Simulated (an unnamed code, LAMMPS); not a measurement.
# Molecular dynamics of glassy 32SiO2-46B2O3-11MgO-11CaO (mol %) (137 atoms), part 2 of 3

How do the atoms of glassy 32SiO2-46B2O3-11MgO-11CaO (mol %) (137 atoms) move, and what local order do they keep?

unnamed code; Kohn-Sham DFT, PBE, PAW (set soft_2), plane waves.

The cell: 12 Si, 34 B, 4 Mg, 4 Ca and 83 O. The quench rate of 10 K/ps is orders of magnitude faster than experiment. The starting topology of bonds comes from the classical model. Sampling is at Γ alone, for a cell whose shortest periodic width is 12 Å.

So far. Step 3 (Single point at the start): Neighbours are counted within 1.83 Å (O-B), 2.12 Å (O-Si), 3.08 Å (O-Ca), 2.48 Å (O-Mg).

**4. Dynamics started at 300 K**

A Nosé–Hoover thermostat steers the temperature while disturbing the dynamics little. The time step is 1.0 fs.

The input, input.yaml:

```yaml
crystal:
  lattice:
    - [11.55833, 0.0, 0.0]
    - [0.0, 11.55833, 0.0]
    - [0.0, 0.0, 11.55833]
  atoms:
    [... the 137 atom lines of step 3 ...]
kpoints:
  mp_grid: { grid: [1, 1, 1] }
hamiltonian:
  xc: pbe
scf:
  occupations: { method: gaussian, width: 0.05 }
output:
  forces: true
md:
  timestep: 1.0
  n_steps: 158
  ensemble: nvt_nose_hoover
  temperature: 300
  initial_velocities: maxwell_boltzmann
  seed: 7220
```

Command:

```sh
$ dft run input.yaml --threads 4 --pin off --max-ram 8192MiB --backend cpu --events-out ev --progress --plain --runs-dir out
```

Numbers of over 12 decimals in the logs are rounded to 6 here.

The log of the run:

```text
Warning: md: disabling space-group detection — thermal motion breaks the input geometry's symmetry, so no spatial operation reduces the k-mesh or symmetrises the density; time reversal is kept, so that k and −k are solved as one point where they differ and the mesh holds both, and exact exchange and, on two spinor components, a DFT+U term hold to it where the run has them: [...]
[...]
Crystal: 137 atoms, lattice volume = 1544.135 Å³
Basis set: ecut = 420 eV, 30215 PW (Γ), exchange–correlation on 160×160×160 points (8 copies of the dense FFT grid, shifted against one another)
Bands: 501, of which v1, the nominal top of the filled ones, is band 364 counted from 1 (363 counted from 0)
Symmetry: 1 space group operations
k-points: 1
[...]
SCF iter   1: F=—  HF=-75111.616120 eV  |F-HF|=—  |Δ(HF+E_count)|=         —  Δρ=3.87e-3  dr2=3.17e-1  ethr=1.77e-3  ⟨swp⟩=7.0  Hψ=2472  notcnv=0  defer=84
[...]
SCF iter  10: F=-75111.568766 eV  HF=-75111.568766 eV  |F-HF|=5.19e-8  |Δ(HF+E_count)|=   1.39e-7  Δρ=2.68e-6  dr2=9.16e-8  ethr=1.37e-11  ⟨swp⟩=4.0  Hψ=1569  notcnv=0
SCF 1 converged in 10 iterations: F = -75111.568766 eV  dr2 = 9.16e-8
[...]
md step     0: t =     0.00 fs  T =   300.0 K  F+E_penalty+E_count = -75111.56876594 eV  E_kin = 5.273808 eV  conserved = -75106.29495799 eV  (10 SCF iters)
[... from here on, the SCF cycles and remarks between the steps are left out ...]
md step     1: t =     1.00 fs  T =   313.4 K  F+E_penalty+E_count = -75111.80652560 eV  E_kin = 5.509226 eV  conserved = -75106.29729327 eV  (9 SCF iters)
md step     2: t =     2.00 fs  T =   336.6 K  F+E_penalty+E_count = -75112.21866420 eV  E_kin = 5.917432 eV  conserved = -75106.30116284 eV  (9 SCF iters)
md step     3: t =     3.00 fs  T =   366.2 K  F+E_penalty+E_count = -75112.74372301 eV  E_kin = 6.437414 eV  conserved = -75106.30601682 eV  (9 SCF iters)
md step     4: t =     4.00 fs  T =   397.8 K  F+E_penalty+E_count = -75113.30499502 eV  E_kin = 6.993004 eV  conserved = -75106.31115647 eV  (9 SCF iters)
md step     5: t =     5.00 fs  T =   426.9 K  F+E_penalty+E_count = -75113.82199538 eV  E_kin = 7.504341 eV  conserved = -75106.31576326 eV  (5 SCF iters)
md step     6: t =     6.00 fs  T =   449.5 K  F+E_penalty+E_count = -75114.22379637 eV  E_kin = 7.901194 eV  conserved = -75106.31893993 eV  (4 SCF iters)
md step     7: t =     7.00 fs  T =   462.9 K  F+E_penalty+E_count = -75114.46323747 eV  E_kin = 8.137081 eV  conserved = -75106.31985823 eV  (4 SCF iters)
md step     8: t =     8.00 fs  T =   466.5 K  F+E_penalty+E_count = -75114.52946404 eV  E_kin = 8.201521 eV  conserved = -75106.31807855 eV  (4 SCF iters)
md step     9: t =     9.00 fs  T =   462.2 K  F+E_penalty+E_count = -75114.45379026 eV  E_kin = 8.125492 eV  conserved = -75106.31396902 eV  (4 SCF iters)
md step    10: t =    10.00 fs  T =   453.6 K  F+E_penalty+E_count = -75114.30292163 eV  E_kin = 7.974431 eV  conserved = -75106.30888685 eV  (9 SCF iters)
md step    11: t =    11.00 fs  T =   445.3 K  F+E_penalty+E_count = -75114.15762587 eV  E_kin = 7.827317 eV  conserved = -75106.30471424 eV  (4 SCF iters)
md step    12: t =    12.00 fs  T =   440.8 K  F+E_penalty+E_count = -75114.08406167 eV  E_kin = 7.748912 eV  conserved = -75106.30288642 eV  (4 SCF iters)
md step    13: t =    13.00 fs  T =   441.9 K  F+E_penalty+E_count = -75114.11188920 eV  E_kin = 7.768572 eV  conserved = -75106.30367056 eV  (4 SCF iters)
md step    14: t =    14.00 fs  T =   448.0 K  F+E_penalty+E_count = -75114.22962680 eV  E_kin = 7.875516 eV  conserved = -75106.30626820 eV  (4 SCF iters)
md step    15: t =    15.00 fs  T =   456.8 K  F+E_penalty+E_count = -75114.39633378 eV  E_kin = 8.029923 eV  conserved = -75106.30944031 eV  (4 SCF iters)
md step    16: t =    16.00 fs  T =   465.4 K  F+E_penalty+E_count = -75114.56072753 eV  E_kin = 8.181525 eV  conserved = -75106.31207227 eV  (4 SCF iters)
md step    17: t =    17.00 fs  T =   471.4 K  F+E_penalty+E_count = -75114.67894264 eV  E_kin = 8.287101 eV  conserved = -75106.31347642 eV  (4 SCF iters)
md step    18: t =    18.00 fs  T =   473.4 K  F+E_penalty+E_count = -75114.72589567 eV  E_kin = 8.321769 eV  conserved = -75106.31347501 eV  (4 SCF iters)
md step    19: t =    19.00 fs  T =   471.2 K  F+E_penalty+E_count = -75114.69875962 eV  E_kin = 8.282561 eV  conserved = -75106.31230133 eV  (4 SCF iters)
md step    20: t =    20.00 fs  T =   465.6 K  F+E_penalty+E_count = -75114.61385668 eV  E_kin = 8.185490 eV  conserved = -75106.31038845 eV  (9 SCF iters)
md step    21: t =    21.00 fs  T =   458.4 K  F+E_penalty+E_count = -75114.50004486 eV  E_kin = 8.059100 eV  conserved = -75106.30817686 eV  (4 SCF iters)
md step    22: t =    22.00 fs  T =   451.5 K  F+E_penalty+E_count = -75114.39167393 eV  E_kin = 7.937480 eV  conserved = -75106.30601656 eV  (4 SCF iters)
md step    23: t =    23.00 fs  T =   446.8 K  F+E_penalty+E_count = -75114.32270141 eV  E_kin = 7.854335 eV  conserved = -75106.30418149 eV  (4 SCF iters)
[...]
md step   151: t =   151.00 fs  T =   425.1 K  F+E_penalty+E_count = -75117.67800497 eV  E_kin = 7.472142 eV  conserved = -75106.31823611 eV  (4 SCF iters)
md step   152: t =   152.00 fs  T =   425.2 K  F+E_penalty+E_count = -75117.71066150 eV  E_kin = 7.474562 eV  conserved = -75106.31769890 eV  (4 SCF iters)
md step   153: t =   153.00 fs  T =   426.1 K  F+E_penalty+E_count = -75117.75756552 eV  E_kin = 7.490842 eV  conserved = -75106.31751258 eV  (4 SCF iters)
md step   154: t =   154.00 fs  T =   428.0 K  F+E_penalty+E_count = -75117.82246320 eV  E_kin = 7.524552 eV  conserved = -75106.31778513 eV  (4 SCF iters)
md step   155: t =   155.00 fs  T =   430.7 K  F+E_penalty+E_count = -75117.90185714 eV  E_kin = 7.572150 eV  conserved = -75106.31848483 eV  (4 SCF iters)
md step   156: t =   156.00 fs  T =   433.7 K  F+E_penalty+E_count = -75117.98551901 eV  E_kin = 7.623500 eV  conserved = -75106.31946974 eV  (4 SCF iters)
md step   157: t =   157.00 fs  T =   436.0 K  F+E_penalty+E_count = -75118.05874537 eV  E_kin = 7.664135 eV  conserved = -75106.32050318 eV  (4 SCF iters)
md step   158: t =   158.00 fs  T =   436.8 K  F+E_penalty+E_count = -75118.10605012 eV  E_kin = 7.678914 eV  conserved = -75106.32130365 eV  (9 SCF iters)
SCF converged after 9 iterations
Free energy (F): -75118.106050 eV
[...]
Internal energy: -75118.106050 eV  (E = F + TS)
E sigma→0 (E₀):  -75118.106050 eV
Fermi energy:    6.210741 eV
[...]
--- Forces (eV/Å), atoms counted from 1 ---
  atom   1  Si     1.17346562     0.36418703     0.16590203
  atom   2  Si     3.06567408     0.40604940     1.05585497
  atom   3  Si    -0.60411769     0.41770928     0.98407010
  atom   4  Si     1.24305860    -0.42464182    -0.31407893
  atom   5  Si     0.53646847     0.21358549    -0.53412329
  atom   6  Si     0.04122046     0.70896320    -1.15274389
  atom   7  Si     0.67017161     1.60381781     1.20054751
  atom   8  Si    -1.39688298    -0.61380916    -1.19892876
  atom   9  Si    -1.60636350    -0.14674212    -2.20321352
  atom  10  Si     0.92747763    -1.06149102     0.02386699
  atom  11  Si     1.29490141    -0.00147351     0.77496014
  atom  12  Si     0.57631585    -0.41598103    -1.90519741
  atom  13  B      2.21301424    -0.61751304    -1.12913112
  atom  14  B      0.32596401     0.43357039    -0.04244519
[...]
atom 136  O     -1.03088905     0.31091833     0.07687705
  atom 137  O     -0.23770243    -0.68526353     0.39988735
  max |Σ_I F_I| component: 2.85e-5 eV/Å
--- MD trajectory: 158 steps, t = 0.0 → 158.0 fs ---
  final state: T = 436.8 K   F+E_penalty+E_count = -75118.10605012 eV   E_kin = 7.678914 eV
  conserved energy: peak-to-peak 2.714e-2 eV (1.981e-4 eV/atom) over 158.0 fs
```

Wall time 28 min (4 threads of Arm Neoverse V2, shared host); peak memory 2.5 GiB.

The program notes that it switched symmetry off.

Rows from the run:

```csv
time (fs),T (K),potential (meV/atom),conserved (meV/atom)
0.0,300,0.0,0.00
11.0,445,-18.9,-0.07
21.0,458,-21.4,-0.10
32.0,529,-32.2,-0.15
42.0,534,-35.3,-0.15
53.0,511,-35.6,-0.18
63.0,480,-34.0,-0.19
74.0,458,-33.2,-0.17
84.0,479,-37.6,-0.19
95.0,417,-31.6,-0.13
105.0,440,-36.3,-0.13
116.0,452,-40.3,-0.15
126.0,421,-38.4,-0.16
137.0,443,-43.7,-0.16
147.0,424,-43.5,-0.17
158.0,437,-47.7,-0.19
```

Mean square displacement from the first frame to the last: Si 0.13 Å², B 0.17 Å², Mg 0.12 Å², Ca 0.10 Å², O 0.25 Å².

The mean square displacement by time lag:

```csv
time lag (fs),B (Å²),Ca (Å²),Mg (Å²),O (Å²),Si (Å²)
1.0,1.1e-4,2.7e-5,3.8e-5,7.1e-5,3.9e-5
7.0,0.00469,0.00131,0.00184,0.00333,0.00181
10.0,0.00853,0.00267,0.00370,0.00649,0.00351
17.0,0.0170,0.00754,0.0101,0.0162,0.00850
23.0,0.0223,0.0134,0.0172,0.0260,0.0129
30.0,0.0278,0.0216,0.0263,0.0386,0.0177
33.0,0.0300,0.0255,0.0301,0.0442,0.0197
40.0,0.0344,0.0349,0.0385,0.0574,0.0244
46.0,0.0385,0.0433,0.0447,0.0688,0.0286
49.0,0.0413,0.0474,0.0475,0.0744,0.0307
56.0,0.0499,0.0570,0.0528,0.0875,0.0357
62.0,0.0581,0.0649,0.0560,0.0984,0.0399
69.0,0.0669,0.0737,0.0582,0.111,0.0445
72.0,0.0703,0.0772,0.0588,0.116,0.0465
79.0,0.0770,0.0849,0.0600,0.128,0.0508
```

Over the second half of 158 fs the temperature averages 438 K with swings of 16 K r.m.s. The conserved energy stays within 0.20 meV/atom, peak to peak. From first frame to last O has the largest mean square displacement, 0.25 Å² at the end; the farthest move is 1.02 Å. The mean temperature of 438 K lies well off the 300 K of the input, so the thermostat hasn't yet brought the run to equilibrium. The run spans 0.16 ps, too short for its means to be equilibrium values.

**5. Structure statistics late in the run**

The g(r) is a mean over the second half; what follows it is taken at the last frame.

Bonds before and after, by the cutoffs listed below:

```csv
pair,bonds before,bonds after,mean before (Å),mean after (Å),spread before (Å),spread after (Å)
O-B,109,108,1.418,1.403,0.044,0.066
O-Si,48,48,1.640,1.633,0.034,0.037
O-Mg,22,23,2.125,2.157,0.163,0.179
```

Density 2.46 g/cm³, 11.27 Å³ an atom.

Mean of 15 frames. Pair distribution functions g(r), in bins of 0.2 Å:

```csv
r (Å),total,O-O,O-B,O-Si,O-Ca,O-Mg,B-B
1.20,0.08,0.00,0.26,0.00,0.00,0.00,0.00
1.40,3.25,0.00,10.81,0.00,0.00,0.00,0.00
1.60,1.38,0.00,0.90,10.46,0.00,0.00,0.00
1.80,0.09,0.00,0.03,0.65,0.00,0.50,0.00
2.00,0.17,0.00,0.02,0.00,0.03,4.74,0.00
2.20,0.32,0.36,0.03,0.00,1.79,2.93,0.20
2.40,1.41,3.24,0.05,0.00,3.29,1.03,0.68
2.60,0.92,1.62,0.12,0.04,1.43,0.20,2.68
2.80,0.95,1.19,0.34,0.15,1.22,0.06,0.88
3.00,0.86,0.79,0.74,0.37,0.83,0.55,0.30
3.20,0.92,0.85,1.10,0.83,0.67,1.04,0.45
3.40,1.06,0.74,1.48,1.24,0.83,1.19,0.74
3.60,1.14,0.70,1.75,1.71,0.82,1.04,0.69
3.80,1.21,0.77,1.68,1.88,0.94,1.23,1.08
4.00,1.10,0.96,1.23,1.39,0.99,1.25,1.20
4.20,0.93,0.94,0.76,0.77,1.11,1.57,1.06
4.40,0.99,1.12,0.68,0.81,1.54,1.18,1.17
4.60,1.10,1.35,0.80,0.82,1.46,1.21,1.27
4.80,0.99,1.25,0.81,0.72,0.94,0.63,1.29
5.00,1.00,1.12,0.93,0.96,0.54,0.87,1.12
5.20,0.97,0.96,1.00,1.02,0.84,0.79,0.92
5.40,0.93,0.87,1.06,0.97,0.82,0.78,0.74
5.60,0.97,0.85,1.14,1.07,0.97,0.67,0.87
```

Bonds by pair of elements; cutoffs follow the first minimum of g(r), held within bounds set by covalent radii, and pairs that aren't listed don't count as bonded:

```csv
pair A-B,cutoff (Å),bonds,mean length (Å),spread (Å),shortest (Å),B about A,A about B
O-B,1.83,108,1.40,0.066,1.30,1.30,3.18
O-Si,2.12,48,1.63,0.037,1.55,0.578,4
O-Ca,2.83,24,2.44,0.166,2.16,0.289,6
O-Mg,2.75,23,2.16,0.179,1.85,0.277,5.75
```

The cutoff for O-Ca falls short of the minimum of g(r), so counts run low and odd coordinations can be artefacts.

How many atoms have how many bonded neighbours:

```csv
element,mean,2,3,4,5,6,7
B,3.18,0,28,6,0,0,0
Ca,6,0,0,0,1,2,1
Mg,5.75,0,0,0,1,3,0
O,2.45,48,33,2,0,0,0
Si,4,0,0,12,0,0,0
```

Bond angles, per cent of each kind in bins of 5°:

```csv
angle (°),O-B-O,O-Si-O,O-Ca-O,O-Mg-O,B-O-Si
50–55,0.0,0.0,4.9,0.0,0.0
55–60,0.0,0.0,6.6,0.0,0.0
60–65,0.0,0.0,11.5,3.6,0.0
65–70,0.0,0.0,0.0,5.5,0.0
70–75,0.0,0.0,6.6,5.5,0.0
75–80,0.0,0.0,4.9,9.1,0.0
80–85,0.0,0.0,3.3,7.3,0.0
85–90,0.0,0.0,1.6,9.1,0.0
90–95,0.0,0.0,11.5,7.3,0.0
95–100,0.0,8.3,1.6,9.1,0.0
100–105,6.7,18.1,1.6,3.6,0.0
105–110,12.5,30.6,0.0,7.3,0.0
110–115,20.0,27.8,9.8,3.6,0.0
115–120,30.8,9.7,1.6,5.5,0.0
120–125,16.7,2.8,1.6,1.8,4.4
125–130,10.8,2.8,4.9,0.0,13.3
130–135,2.5,0.0,6.6,1.8,15.6
135–140,0.0,0.0,4.9,5.5,17.8
140–145,0.0,0.0,6.6,3.6,15.6
145–150,0.0,0.0,6.6,1.8,17.8
150–155,0.0,0.0,1.6,1.8,4.4
155–160,0.0,0.0,0.0,1.8,2.2
160–165,0.0,0.0,1.6,1.8,4.4
165–170,0.0,0.0,0.0,1.8,4.4
170–175,0.0,0.0,0.0,1.8,0.0
```

Bond angles (no mean is given where the spread exceeds 20°):

```csv
angle,count,mean (°),spread (°)
O-B-O,120,117,7.3
O-Si-O,72,109,6.8
O-Ca-O,61,-,-
O-Mg-O,55,-,-
B-O-Si,45,141,11.1
```

Oxygen atoms by the number of network formers (Si, P, Ge, B, Al, As, Ga) bound to them:

```csv
network formers bound to O,O atoms,per cent
0,0,0
1,10,12
2,73,88
```

Network units: each former by its oxygen neighbours and how many of them bridge to another former:

```csv
former,O neighbours,bridging O,atoms
Si,4,3,1
Si,4,4,11
B,3,2,8
B,3,3,20
B,4,3,1
B,4,4,5
```

Bond length by coordination (bonds to H left out):

```csv
element,coordination,atoms,mean bond length (Å)
B,3,28,1.38
B,4,6,1.48
Ca,5,1,2.43
Ca,6,2,2.44
Ca,7,1,2.46
Mg,5,1,2.10
Mg,6,3,2.17
O,2,48,1.48
O,3,33,1.82
O,4,2,2.00
```

Rings of the network by King's shortest-path rule, up to 12 atoms, one path for each pair of neighbours; H, halogens, alkali and alkaline-earth atoms are left out, and the last column divides by all other atoms, bonded or not:

```csv
ring size (atoms),rings,per network atom
10,3,0.023
12,9,0.07
```

First main peaks of g(r), for some of the pairs, lie near 2.4 Å (O-O), 1.4 Å (O-B), 1.6 Å (O-Si), 2.4 Å (O-Ca), 2.0 Å (O-Mg) and 2.6 Å (B-B). The O-B-O angle averages 117° with a spread of 7°. 88 % of the oxygens bridge two formers (Si and B) and 12 % are non-bridging. The commonest B unit has 3 oxygens, 3 of them shared with other formers (20 of 34 atoms). Rings of 12 atoms are the most common (75 % of those counted); sizes run from 10 to 12, where the search stops.

(Continued in part 3 of 3.)

[Logs are printed without paths, hosts, clocks, repeated set-up lines and the standing remarks that a program may print on its own settings, such as how far it seeks lower states.]

[Hosts, paths, dates, database ids (printed as entryN), source tags and the programs' standing remarks are cut or masked in the printed files.]
